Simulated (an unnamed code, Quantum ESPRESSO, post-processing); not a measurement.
# 1T-CdI2, 1 layer in an electric field, part 2 of 2

How does 1T-CdI2, 1 layer respond to a gate-like field without added charge?

Quantum ESPRESSO 7.5; plane-wave DFT, vdW-DF-cx, GBRV ultrasoft pseudopotentials made under PBE; geometry and cross-check by the unnamed code with PAW datasets.

So far. Step 13 (Bands along a path: field -0.2 V/Å): Along this path the valence top lies between Γ and M and the conduction bottom at M. Step 14 (Density by pp.x): The density integrates to 26.000 electrons, as the 26 of the input ask.

### 17. Polarisability from the dipole between 0 and 0.1 V/A

Numbers from this step:

```
change of slope in the vacuum : 0.09999 eV/Å
polarisability a cell         : 7.010 Å³
sheet polarisability 4πα/A    : 5.417 Å
```

The change of the potential energy, second field less first by z:

| z (Å) | change of the potential energy, second field less first (eV) |
| --- | --- |
| 0.0 | -0.349 |
| 0.5 | -0.650 |
| 1.0 | -0.600 |
| 1.5 | -0.550 |
| 2.0 | -0.500 |
| 2.5 | -0.450 |
| 3.0 | -0.400 |
| 3.5 | -0.350 |
| 4.0 | -0.300 |
| 4.5 | -0.250 |
| 5.0 | -0.201 |
| 5.5 | -0.152 |
| 6.0 | -0.107 |
| 6.5 | -0.0674 |
| 7.0 | -0.0399 |
| 7.5 | -0.0257 |
| 8.0 | -0.0190 |
| 8.5 | -0.0158 |
| 9.0 | -0.0120 |
| 9.5 | -0.00436 |
| 10.0 | 0.00579 |
| 10.5 | 0.0128 |
| 11.0 | 0.0161 |
| 11.5 | 0.0197 |
| 12.0 | 0.0273 |
| 12.5 | 0.0434 |
| 13.0 | 0.0735 |
| 13.5 | 0.114 |
| 14.0 | 0.161 |
| 14.5 | 0.209 |
| 15.0 | 0.259 |
| 15.5 | 0.309 |
| 16.0 | 0.359 |
| 16.5 | 0.409 |
| 17.0 | 0.459 |
| 17.5 | 0.509 |
| 18.0 | 0.559 |
| 18.5 | 0.609 |
| 19.0 | 0.371 |

### 18. Dipole against field

Table of dipole along the normal, dipole moment by applied field:

| applied field (V/Å) | dipole along the normal, dipole moment (e·Å) |
| --- | --- |
| -0.200 | -0.0974 |
| 0.000 | 0 |
| 0.100 | 0.0487 |
| 0.200 | 0.0974 |

### 19. The same in the unnamed code: field 0.1 V/Å

As a check, the same structure is run in the unnamed code.

Level of this step: plane-wave DFT, PBE, unnamed-code PAW (unnamed code).

Input file input.yaml:

```yaml
crystal:
  lattice:
    - [4.3331854976, 0.0, 0.0]
    - [-2.1665927488, 3.7526487202, 0.0]
    - [0.0, 0.0, 19.4229326583]
  atoms:
    - { symbol: I, position: [0.6666666667, 0.3333333333, 0.4115953216] }
    - { symbol: Cd, position: [0.0, 0.0, 0.5000002565] }
    - { symbol: I, position: [0.3333333333, 0.6666666667, 0.5884044218] }
kpoints:
  mp_grid: { grid: [6, 6, 1] }
hamiltonian:
  xc: pbe
scf:
  occupations: { method: fermi_dirac, width: 0.054 }
  convergence: { dr2_threshold: 1.0e-09 }
efield:
  axis: 3
  dipole_correction: true
  ramp_position: 0.97
  ramp_width: 0.04
  amplitude: 0.1
output:
  write_potential: true
  write_density: true
  volumetric_format: npy
```

Launch:

```sh
dft run input.yaml --threads 4 --pin off --max-ram 8192MiB --backend cpu --events-out ev --progress --plain --runs-dir out
```

Wall time 2.5 s (4 threads of Arm Neoverse V2, shared host); peak memory 0.56 GiB; 8.9 s of CPU time.

Read from the output:

```
free energy             : -23282.0411 eV
Fermi energy            : -0.8964 eV
gap by band count       : 2.502 eV
dipole along the normal : 0.04845 e·Å
```

At 0.1 V/Å the unnamed code's dipole is 0.0484 e Å against 0.0487 from pw.x, under another functional.

### 20. The same in the unnamed code: field -0.1 V/Å

input.yaml, as its differences from the input of step 19:

```diff
@@ -21,3 +21,3 @@
   ramp_width: 0.04
-  amplitude: 0.1
+  amplitude: -0.1
 output:
```

Elapsed: 2.4 s, on 4 threads; peak memory 0.56 GiB; 8.9 s of CPU time.

Numbers from this step:

```
Fermi energy            : -0.9245 eV
dipole along the normal : -0.04845 e·Å
```

### 21. Dipole against field, the unnamed code

Dipole along the normal, dipole moment against applied field:

| applied field (V/Å) | dipole along the normal, dipole moment (e·Å) |
| --- | --- |
| -0.1000 | -0.0485 |
| 0.0000 | 1.5e-5 |
| 0.1000 | 0.0484 |

### 22. Self-consistent run, with ecutwfc = 26 and ecutrho = 208

A sensitivity test on the input.

Level of this step: plane-wave DFT, vdW-DF-cx, GBRV ultrasoft pseudopotentials made under PBE (Quantum ESPRESSO 7.5). input_dft overrides the functional of the files.

Input file f1.w0.in:

```
&control
  prefix = 'f1.w0'
  outdir = './out'
  pseudo_dir = './pseudo'
  calculation = 'scf'
  tprnfor = .true.
  tefield = .true.
  dipfield = .true.
/
&system
  ibrav = 0
  nat = 3
  ntyp = 2
  ecutwfc = 26
  ecutrho = 208
  input_dft = 'vdw-df-cx'
  occupations = 'smearing'
  smearing = 'fd'
  degauss = 0.004
  edir = 3
  emaxpos = 0.97
  eopreg = 0.04
  eamp = 0.00194469
/
&electrons
  conv_thr = 1e-09
  mixing_beta = 0.4
  electron_maxstep = 120
  mixing_mode = 'plain'
/
ATOMIC_SPECIES
  I   126.9045  i_pbe_v1.uspp.F.UPF
  Cd  112.4140  cd_pbe_v1.uspp.F.UPF
CELL_PARAMETERS angstrom
  4.33318549760080 0.00000000000000 0.00000000000000
  -2.16659274880040 3.75264872023261 -0.00000000000000
  0.00000000000000 -0.00000000000000 19.42293265830000
ATOMIC_POSITIONS crystal
  I   0.666666666667 0.333333333333 0.411595321629
  Cd  0.000000000000 -0.000000000000 0.500000256538
  I   0.333333333333 0.666666666667 0.588404421833
K_POINTS automatic
  6 6 1 0 0 0
```

Launch:

```sh
OMP_NUM_THREADS=1 mpirun -n 4 pw.x -nk 2 -in f1.w0.in > f1.w0.out
```

The changed values were drawn from a wide range, not chosen for quality; the comparison shows what they did here together.

Beside the run it was changed from:

| quantity | this run | unchanged run | difference |
| --- | --- | --- | --- |
| dipole along the normal (e·Å) | 0.04861 | 0.04868 | -6.2e-5 |
| free energy (eV) | -3338.413 | -3338.499 | 0.086 |
| SCF iterations | 10 | 8 |  |

The free energy moves by +29 meV an atom.

This run starts from superposed atoms, the unchanged one from a saved density, so their iteration counts don't compare.

The physical values in this table move by up to 0.13 %.

### 23. Worked from the printed numbers

α = Δp/E = (0.04868 − (0.00000)) e Å / 0.1 V/Å = 0.4868 e Å²/V; times e/(4πε₀) = 14.40 V Å this is 7.009 Å³. With A = 16.261 Å², 4πα/A = 5.417 Å.

### 24. What came out

```yaml
polarisability_along_the_normal_a_cell: 7.01 Å³
sheet_polarisability_4pi_alpha_a: 5.42 Å
dipole_without_a_field: 0 e·Å
kohn_sham_ionisation_potential_upper_face: 6.51 eV
gap_along_the_path_at_0_v_a: 2.44 eV
gap_along_the_path_at_0p2_v_a: 2.43 eV
gap_along_the_path_at_minus_0p2_v_a: 2.43 eV
```

**Reading.** The sheet answers a field with a polarisability of 7.01 Å³ a cell, or 4πα/A = 5.42 Å (vdW-DF-cx, GBRV ultrasoft (made under PBE)). In pw.x the dipole follows the field linearly over the range tried. A perfect conductor 5.42 Å thick would screen alike; the outer atoms lie 3.43 Å apart. At 0.1 V/Å the sheet takes 0.542 eV off the potential drop. At 0.2 V/Å the gap along the path is unchanged within 0.01 eV. Quantum ESPRESSO and the unnamed code give 7.010 and 6.977 Å³ for the polarisability (pw.x from 0 and 0.1 V/Å, the unnamed code from ±0.1 V/Å, under PBE), which agree. The ions stay at their zero-field places, so this is the electrons' response alone. Semilocal gaps are too small, and in strong fields empty levels can belong to the vacuum. Spin-orbit coupling is left out; depending on the atoms that carry the levels of interest, it can split and shift them by tens to hundreds of meV.

[Logs are printed without paths, hosts, clocks, repeated set-up lines and the standing remarks that a program may print on its own settings, such as how far it seeks lower states.]

[Hosts, paths, dates, database ids (printed as entryN), source tags and the programs' standing remarks are cut or masked in the printed files.]

[Maps of the electrostatic potential energy from the unnamed code leave out the sawtooth potential of an applied field or a dipole correction, so their vacuum need not be flat; planar profiles and work functions include it.]
